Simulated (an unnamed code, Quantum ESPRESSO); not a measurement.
# 1T-PdS2, layer by layer, part 2 of 8

What does each added layer of 1T-PdS2 bring in screening, and what does it do to the gap?

Quantum ESPRESSO 7.5; plane-wave DFT, PBE, GBRV ultrasoft pseudopotentials; geometry by the unnamed code with PAW datasets.

So far: The structure; Geometry from the unnamed code, 1 layer.

**3. SCF with pw.x, 1 layer: no field**

The zero-field run is the reference. tefield and dipfield are on already, so that all runs share k-points and boundary.

Level of this step: plane-wave DFT, PBE, GBRV ultrasoft pseudopotentials (Quantum ESPRESSO 7.5).

Input file n1.f0.in:

```
&control
  prefix = 'n1.f0'
  outdir = './out'
  pseudo_dir = './pseudo'
  calculation = 'scf'
  tprnfor = .true.
  tefield = .true.
  dipfield = .true.
/
&system
  ibrav = 0
  nat = 3
  ntyp = 2
  ecutwfc = 40
  ecutrho = 200
  occupations = 'smearing'
  smearing = 'fd'
  degauss = 0.004
  edir = 3
  emaxpos = 0.97
  eopreg = 0.04
  eamp = 0.0
  nbnd = 18
/
&electrons
  conv_thr = 1e-09
  mixing_beta = 0.4
  electron_maxstep = 120
  mixing_mode = 'plain'
/
ATOMIC_SPECIES
  S   32.0600  s_pbe_v1.4.uspp.F.UPF
  Pd  106.4200  pd_pbe_v1.4.uspp.F.UPF
CELL_PARAMETERS angstrom
  3.55228145380575 0.00000000000000 0.00000000000000
  -1.77614072690288 3.07636598038810 0.00000000000000
  0.00000000000000 0.00000000000000 19.17826322250000
ATOMIC_POSITIONS crystal
  S   0.666666666667 0.333333333333 0.435302520130
  Pd  0.000000000000 0.000000000000 0.499999964841
  S   0.333333333333 0.666666666667 0.564697515029
K_POINTS automatic
  12 12 1 0 0 0
```

Started as:

```sh
$ OMP_NUM_THREADS=1 mpirun -n 4 pw.x -nk 4 -in n1.f0.in > n1.f0.out
```

Log:

```text
Program PWSCF v.7.5 starts
[citation notice left out]

     Parallel version (MPI & OpenMP), running on       4 processor cores
     Number of MPI processes:                 4
     Threads/MPI process:                     1

     MPI processes distributed on     1 nodes
[...]
Current dimensions of program PWSCF are:
     Max number of different atomic species (ntypx) = 10
     Max number of k-points (npk) =  40000
     Max angular momentum in pseudopotentials (lmaxx) =  4
     Presently no symmetry can be used with electric field

     K-points division:     npool     =       4
     Subspace diagonalization in iterative solution of the eigenvalue problem:
     a serial algorithm will be used

     G-vector sticks info
     --------------------
     sticks:   dense  smooth     PW     G-vecs:    dense   smooth      PW
     Sum         625     499    163                67327    48475    9149

     Using Slab Decomposition

     bravais-lattice index     =            0
     lattice parameter (alat)  =       6.7128  a.u.
     unit-cell volume          =    1414.3316 (a.u.)^3
     number of atoms/cell      =            3
     number of atomic types    =            2
     number of electrons       =        28.00
     number of Kohn-Sham states=           18
     kinetic-energy cutoff     =      40.0000  Ry
     charge density cutoff     =     200.0000  Ry
     scf convergence threshold =      1.0E-09
     mixing beta               =       0.4000
     number of iterations used =            8  plain     mixing
     Exchange-correlation=  SLA  PW   PBX  PBC
                           (   1   4   3   4   0   0   0)

     celldm(1)=   6.712839  celldm(2)=   0.000000  celldm(3)=   0.000000
     celldm(4)=   0.000000  celldm(5)=   0.000000  celldm(6)=   0.000000

     crystal axes: (cart. coord. in units of alat)
               a(1) = (   1.000000   0.000000   0.000000 )
               a(2) = (  -0.500000   0.866025   0.000000 )
               a(3) = (   0.000000   0.000000   5.398858 )

     reciprocal axes: (cart. coord. in units 2 pi/alat)
               b(1) = (  1.000000  0.577350 -0.000000 )
               b(2) = (  0.000000  1.154701  0.000000 )
               b(3) = (  0.000000 -0.000000  0.185224 )

     PseudoPot. # 1 for S  read from file:
     ./pseudo/s_pbe_v1.4.uspp.F.UPF
     Pseudo is Ultrasoft + core correction, Zval =  6.0
     Generated by new atomic code, or converted to UPF format
     Using radial grid of  907 points,  6 beta functions with:
                l(1) =   0
                l(2) =   0
                l(3) =   1
                l(4) =   1
                l(5) =   2
                l(6) =   2
     Q(r) pseudized with  8 coefficients,  rinner =    1.300   1.300   1.300
                                                       1.300   1.300

     PseudoPot. # 2 for Pd read from file:
     ./pseudo/pd_pbe_v1.4.uspp.F.UPF
     Pseudo is Ultrasoft + core correction, Zval = 16.0
     Generated by new atomic code, or converted to UPF format
     Using radial grid of  887 points,  6 beta functions with:
                l(1) =   0
                l(2) =   0
                l(3) =   1
                l(4) =   1
                l(5) =   2
                l(6) =   2
     Q(r) pseudized with  8 coefficients,  rinner =    1.130   1.130   1.130
                                                       1.130   1.130

     atomic species   valence    mass     pseudopotential
     S                 6.00    32.06000     S ( 1.00)
     Pd               16.00   106.42000     Pd( 1.00)

     No symmetry found

   Cartesian axes

     site n.     atom                  positions (alat units)
         1        S      tau(   1) = (   0.5000000   0.2886751   2.3501365  )
         2        Pd     tau(   2) = (   0.0000000   0.0000000   2.6994288  )
         3        S      tau(   3) = (  -0.0000000   0.5773503   3.0487217  )

     number of k points=    74  Fermi-Dirac smearing, width (Ry)=  0.0040
                       cart. coord. in units 2pi/alat
        k(    1) = (   0.0000000   0.0000000   0.0000000), wk =   0.0138889
        k(    2) = (   0.0000000   0.0962250   0.0000000), wk =   0.0277778
        k(    3) = (   0.0000000   0.1924501   0.0000000), wk =   0.0277778
        k(    4) = (   0.0000000   0.2886751   0.0000000), wk =   0.0277778
        k(    5) = (   0.0000000   0.3849002   0.0000000), wk =   0.0277778
        k(    6) = (   0.0000000   0.4811252   0.0000000), wk =   0.0277778
        k(    7) = (   0.0000000  -0.5773503   0.0000000), wk =   0.0138889
        k(    8) = (   0.0833333   0.0481125   0.0000000), wk =   0.0277778
        k(    9) = (   0.0833333   0.1443376   0.0000000), wk =   0.0277778
        k(   10) = (   0.0833333   0.2405626   0.0000000), wk =   0.0277778
[...]
k(   74) = (  -0.5000000  -0.8660254   0.0000000), wk =   0.0138889

     Dense  grid:    67327 G-vectors     FFT dimensions: (  32,  32, 180)

     Smooth grid:    48475 G-vectors     FFT dimensions: (  27,  27, 150)

     Initial potential from superposition of free atoms

     starting charge      27.4999, renormalised to      28.0000

     negative rho (up, down):  8.250E-02 0.000E+00

     Adding external electric field

     Computed dipole along edir(3) :
        Dipole               -0.0000 Ry au,         -0.0000 Debye
        Dipole field         -0.0000 Ry au,

        Potential amp.        0.0000 Ry
        Total length         34.7920 bohr

     Starting wfcs are   20 randomized atomic wfcs

     Self-consistent Calculation

     iteration #  1     ecut=    40.00 Ry     beta= 0.40
     Davidson diagonalization with overlap
     ethr =  1.00E-02,  avg # of iterations =  5.9

     negative rho (up, down):  8.148E-02 0.000E+00

     Adding external electric field

     Computed dipole along edir(3) :
        Dipole                0.0005 Ry au,          0.0012 Debye
        Dipole field          0.0000 Ry au,

        Potential amp.       -0.0003 Ry
        Total length         34.7920 bohr

     total energy              =    -245.45276559 Ry
     estimated scf accuracy    <       3.60222902 Ry

     iteration #  2     ecut=    40.00 Ry     beta= 0.40
[...]
negative rho (up, down):  8.366E-02 0.000E+00

[...]
Dipole               -0.0006 Ry au,         -0.0015 Debye
[...]
total energy              =    -246.57951278 Ry
     estimated scf accuracy    <       3.24029231 Ry

     iteration #  3     ecut=    40.00 Ry     beta= 0.40
[...]
negative rho (up, down):  8.466E-02 0.000E+00

[...]
Dipole                0.0043 Ry au,          0.0109 Debye
[...]
total energy              =    -246.89864204 Ry
     estimated scf accuracy    <       0.09204273 Ry

     iteration #  4     ecut=    40.00 Ry     beta= 0.40
[...]
negative rho (up, down):  8.531E-02 0.000E+00

[...]
Dipole               -0.0232 Ry au,         -0.0589 Debye
[...]
total energy              =    -246.92637451 Ry
     estimated scf accuracy    <       0.02644056 Ry

     iteration #  5     ecut=    40.00 Ry     beta= 0.40
[...]
negative rho (up, down):  8.552E-02 0.000E+00

[...]
Dipole                0.0217 Ry au,          0.0550 Debye
[...]
total energy              =    -246.93276896 Ry
     estimated scf accuracy    <       0.01147470 Ry

     iteration #  6     ecut=    40.00 Ry     beta= 0.40
[...]
negative rho (up, down):  8.610E-02 0.000E+00

[...]
Dipole                0.0003 Ry au,          0.0007 Debye
[...]
total energy              =    -246.93174505 Ry
     estimated scf accuracy    <       0.00976009 Ry

     iteration #  7     ecut=    40.00 Ry     beta= 0.40
[...]
negative rho (up, down):  8.625E-02 0.000E+00

[...]
Dipole               -0.0006 Ry au,         -0.0016 Debye
[...]
total energy              =    -246.93286235 Ry
     estimated scf accuracy    <       0.00029470 Ry

     iteration #  8     ecut=    40.00 Ry     beta= 0.40
[...]
c_bands:  1 eigenvalues not converged
[...]
negative rho (up, down):  8.621E-02 0.000E+00

[...]
Dipole                0.0000 Ry au,          0.0001 Debye
[...]
total energy              =    -246.93295718 Ry
     estimated scf accuracy    <       0.00002359 Ry

     iteration #  9     ecut=    40.00 Ry     beta= 0.40
[...]
negative rho (up, down):  8.625E-02 0.000E+00

[...]
Dipole                0.0001 Ry au,          0.0003 Debye
[...]
total energy              =    -246.93294414 Ry
     estimated scf accuracy    <       0.00008030 Ry

     iteration # 10     ecut=    40.00 Ry     beta= 0.40
[...]
negative rho (up, down):  8.625E-02 0.000E+00

[...]
Dipole               -0.0000 Ry au,         -0.0001 Debye
[...]
total energy              =    -246.93295794 Ry
     estimated scf accuracy    <       0.00000170 Ry

     iteration # 11     ecut=    40.00 Ry     beta= 0.40
[...]
negative rho (up, down):  8.626E-02 0.000E+00

[...]
Dipole               -0.0000 Ry au,         -0.0000 Debye
[...]
total energy              =    -246.93295817 Ry
     estimated scf accuracy    <       0.00000009 Ry

     iteration # 12     ecut=    40.00 Ry     beta= 0.40
[...]
negative rho (up, down):  8.626E-02 0.000E+00

[...]
Dipole                0.0000 Ry au,          0.0000 Debye
[...]
total energy              =    -246.93295821 Ry
     estimated scf accuracy    <          1.9E-09 Ry

     iteration # 13     ecut=    40.00 Ry     beta= 0.40
[...]
negative rho (up, down):  8.626E-02 0.000E+00

[...]
Dipole                0.0000 Ry au,          0.0000 Debye
[...]
End of self-consistent calculation

          k = 0.0000 0.0000 0.0000 (  6037 PWs)   bands (ev):

   -53.1534 -53.1534 -53.0668 -15.8439 -14.0257  -7.4826  -7.4826  -7.2304
    -5.3114  -5.3114  -3.2889  -2.8983  -2.3820  -2.3820   0.1710   0.1710
     3.2056   3.5431

          k = 0.0000 0.0962 0.0000 (  6047 PWs)   bands (ev):

   -53.1546 -53.1537 -53.0666 -15.7693 -14.0318  -7.4855  -7.4377  -7.1568
    -5.3972  -5.3556  -3.4688  -2.7792  -2.4625  -2.3908  -0.1858   0.0854
     3.3601   3.6607

          k = 0.0000 0.1925 0.0000 (  6054 PWs)   bands (ev):

   -53.1578 -53.1545 -53.0662 -15.5550 -14.0502  -7.4720  -7.3181  -6.9460
    -5.6825  -5.4453  -3.8796  -2.6658  -2.5136  -2.4842  -0.8771  -0.0733
     3.7415   3.9600

          k = 0.0000 0.2887 0.0000 (  6022 PWs)   bands (ev):

   -53.1623 -53.1556 -53.0656 -15.2330 -14.0804  -7.4152  -7.1716  -6.6611
    -6.1411  -5.4791  -4.2086  -3.0342  -2.7700  -2.5653  -1.1393  -0.1471
     4.1274   4.4125

          k = 0.0000 0.3849 0.0000 (  6056 PWs)   bands (ev):

   -53.1668 -53.1568 -53.0650 -14.8634 -14.1200  -7.4586  -7.0654  -6.6728
    -6.1382  -5.3551  -4.3236  -3.7465  -3.2353  -2.9179  -0.8084  -0.1153
     3.9919   5.0983

          k = 0.0000 0.4811 0.0000 (  6056 PWs)   bands (ev):

   -53.1700 -53.1576 -53.0646 -14.5382 -14.1690  -7.7953  -7.0246  -6.4739
    -5.9014  -5.0603  -4.4621  -4.2358  -3.7599  -3.3340  -0.4463  -0.0558
     3.8643   4.9269

[...]
the Fermi energy is    -1.7364 ev

!    total energy              =    -246.93295821 Ry
     estimated scf accuracy    <          2.4E-10 Ry
     smearing contrib. (-TS)   =      -0.00000021 Ry
     internal energy E=F+TS    =    -246.93295801 Ry

     The total energy is F=E-TS. E is the sum of the following terms:
     one-electron contribution =   -1128.12551501 Ry
     hartree contribution      =     567.59268336 Ry
     xc contribution           =     -48.06845101 Ry
     ewald contribution        =     361.66832465 Ry
     electric field correction =       0.00000000 Ry

     convergence has been achieved in  13 iterations

     negative rho (up, down):  8.626E-02 0.000E+00

     Forces acting on atoms (cartesian axes, Ry/au):

     atom    1 type  1   force =     0.00000001   -0.00000000   -0.00251197
     atom    2 type  2   force =    -0.00000002   -0.00000003    0.00000112
     atom    3 type  1   force =     0.00000001    0.00000003    0.00251085

     Total force =     0.003552     Total SCF correction =     0.000031

[...]
=------------------------------------------------------------------------------=
   JOB DONE.
=------------------------------------------------------------------------------=
```

This step gave:

* free energy: -3359.6941 eV
* Fermi energy: -1.736 eV
* dipole along the normal: 0 e·Å
* valence top, on the run's zero: -2.382 eV
* conduction bottom, on the run's zero: -1.139 eV
* gap by band count: 1.243 eV

The run needed 13 iterations to bring the estimated error under 1e-09 Ry; the largest force on any atom, held or free, is 0.06 eV/Å.

**4. Electrostatic potential, 1 layer**

The vacuum level is read from the electrostatic potential (plot_num = 11), averaged over planes.

Input file n1.f0.pot.in:

```
&inputpp
  prefix = 'n1.f0'
  outdir = './out'
  filplot = 'n1.f0.pot.dat'
  plot_num = 11
/
```

Started as:

```sh
$ OMP_NUM_THREADS=1 mpirun -n 4 pp.x -in n1.f0.pot.in > n1.f0.pot.out
```

Log:

```text
[banner, memory and clock lines left out]
Program POST-PROC v.7.5 starts

          URL

     ./out/n1.f0.save/

     IMPORTANT: XC functional enforced from input :
     Exchange-correlation= PBE
                           (   1   4   3   4   0   0   0)
     Any further DFT definition will be discarded
     Please, verify this is what you really want

     negative rho (up, down):  8.626E-02 0.000E+00

     Adding external electric field

     Computed dipole along edir(3) :
        Dipole                0.0000 Ry au,          0.0000 Debye
        Dipole field          0.0000 Ry au,

        Potential amp.       -0.0000 Ry
        Total length         34.7920 bohr

     Calling punch_plot, plot_num =  11

     Adding external electric field

     Computed dipole along edir(3) :
        Dipole                0.0000 Ry au,          0.0000 Debye
        Dipole field          0.0000 Ry au,

        Potential amp.       -0.0000 Ry
        Total length         34.7920 bohr

     Writing data to file  n1.f0.pot.dat
     Message from routine chdens:
     namelist plot not found or invalid, exiting
```

This step gave:

- slope of the potential above: 2.72e-5 eV/Å
- upper vacuum line continued to the top atoms, over the valence top: 6.345 eV
- slope of the potential below: -2.11e-5 eV/Å
- lower vacuum line continued to the bottom atoms, over the valence top: 6.345 eV
- vacuum level at the upper face over the valence top of the mesh: 6.345 eV
- vacuum level at the lower face over the valence top of the mesh: 6.345 eV

Electrostatic potential energy of an electron, with the sawtooth; zero at the highest filled level of the SCF mesh. The potential energy, planar mean by z:

```csv
z (Å),"potential energy, planar mean (eV)"
0,6.35
1,6.35
2,6.35
3,6.35
4,6.35
5,6.34
6,6.31
7,5.70
8,-5.27
9,-6.09
10,-5.90
11,-8.32
12,5.23
13,6.29
14,6.34
15,6.34
16,6.35
17,6.35
18,6.35
19,6.35
```

**5. SCF with pw.x, 1 layer: field 0.1 V/Å**

eamp is the field in Hartree atomic units (1 a.u. = 51.42 V/Å). With dipfield on, it is the field in the vacuum beside an isolated sheet. The run starts from the density of the one before.

n1.f1.in, as its differences from the input of step 3:

```diff
@@ -1,3 +1,3 @@
 &control
-  prefix = 'n1.f0'
+  prefix = 'n1.f1'
   outdir = './out'
@@ -21,3 +21,3 @@
   eopreg = 0.04
-  eamp = 0.0
+  eamp = 0.00194469
   nbnd = 18
@@ -29,2 +29,3 @@
   mixing_mode = 'plain'
+  startingpot = 'file'
 /
```

Started as:

```sh
$ cp -r out/n1.f0.save out/n1.f1.save
$ OMP_NUM_THREADS=1 mpirun -n 4 pw.x -nk 4 -in n1.f1.in > n1.f1.out
```

Log:

```text
[banner, memory and clock lines left out]
Program PWSCF v.7.5 starts
[...]
number of electrons       =        28.00
     number of Kohn-Sham states=           18
     kinetic-energy cutoff     =      40.0000  Ry
     charge density cutoff     =     200.0000  Ry
[...]
number of k points=    74  Fermi-Dirac smearing, width (Ry)=  0.0040
[...]
Dense  grid:    67327 G-vectors     FFT dimensions: (  32,  32, 180)
[...]
The initial density is read from file :
[...]
negative rho (up, down):  8.626E-02 0.000E+00
[...]
Starting wfcs are   20 randomized atomic wfcs
[...]
negative rho (up, down):  8.626E-02 0.000E+00
[...]
estimated scf accuracy    <       0.01359487 Ry
[...]
negative rho (up, down):  8.626E-02 0.000E+00
[...]
estimated scf accuracy    <       0.26905656 Ry
[...]
negative rho (up, down):  8.625E-02 0.000E+00
[...]
estimated scf accuracy    <       0.00017631 Ry
[...]
negative rho (up, down):  8.625E-02 0.000E+00
[...]
estimated scf accuracy    <       0.00000519 Ry
[...]
negative rho (up, down):  8.626E-02 0.000E+00
[...]
estimated scf accuracy    <       0.00000046 Ry
[...]
negative rho (up, down):  8.626E-02 0.000E+00
[...]
estimated scf accuracy    <       0.00000011 Ry
[...]
negative rho (up, down):  8.626E-02 0.000E+00
[...]
estimated scf accuracy    <       0.00000003 Ry
[...]
negative rho (up, down):  8.626E-02 0.000E+00
[...]
estimated scf accuracy    <          3.4E-09 Ry
[...]
negative rho (up, down):  8.626E-02 0.000E+00
[...]
Computed dipole along edir(3) :
        Dipole                0.0514 Ry au,          0.1305 Debye
        Dipole field          0.0005 Ry au,
        E field amplitude [Ha a.u.]:  1.9447E-03
        Potential amp.        0.1036 Ry
        Total length         34.7920 bohr
[...]
the Fermi energy is    -1.7222 ev
!    total energy              =    -246.93305809 Ry
     estimated scf accuracy    <          2.1E-10 Ry
     smearing contrib. (-TS)   =      -0.00000021 Ry
     internal energy E=F+TS    =    -246.93305789 Ry
[...]
one-electron contribution =   -1128.12483020 Ry
     hartree contribution      =     567.59206990 Ry
     xc contribution           =     -48.06844593 Ry
     ewald contribution        =     361.66832465 Ry
     electric field correction =      -0.00017631 Ry
     convergence has been achieved in   9 iterations
     negative rho (up, down):  8.626E-02 0.000E+00
[...]
Total force =     0.003564     Total SCF correction =     0.000022
[...]
```

Numbers from this step:

- free energy: -3359.6954 eV
- Fermi energy: -1.722 eV
- dipole along the normal: 0.02717 e·Å
- valence top, on the run's zero: -2.368 eV
- conduction bottom, on the run's zero: -1.125 eV

**6. Potential by pp.x, 1 layer**

Input file n1.f1.pot.in:

```
&inputpp
  prefix = 'n1.f1'
  outdir = './out'
  filplot = 'n1.f1.pot.dat'
  plot_num = 11
/
```

Started as:

```sh
$ OMP_NUM_THREADS=1 mpirun -n 4 pp.x -in n1.f1.pot.in > n1.f1.pot.out
```

This step gave:

| Property | Result |
| --- | --- |
| slope of the potential above | 0.1000 eV/Å |
| upper vacuum line continued to the top atoms, over the valence top | 6.245 eV |
| slope of the potential below | 0.09997 eV/Å |
| lower vacuum line continued to the bottom atoms, over the valence top | 6.447 eV |

The slope in the vacuum is 0.100 eV/Å for an applied 0.10 V/Å, as it should be.

[end of part 2 of 8]

[Logs are printed without paths, hosts, clocks, repeated set-up lines and the standing remarks that a program may print on its own settings, such as how far it seeks lower states.]

[Hosts, paths, dates, database ids (printed as entryN), source tags and the programs' standing remarks are cut or masked in the printed files.]

[Maps of the electrostatic potential energy from the unnamed code leave out the sawtooth potential of an applied field or a dipole correction, so their vacuum need not be flat; planar profiles and work functions include it.]
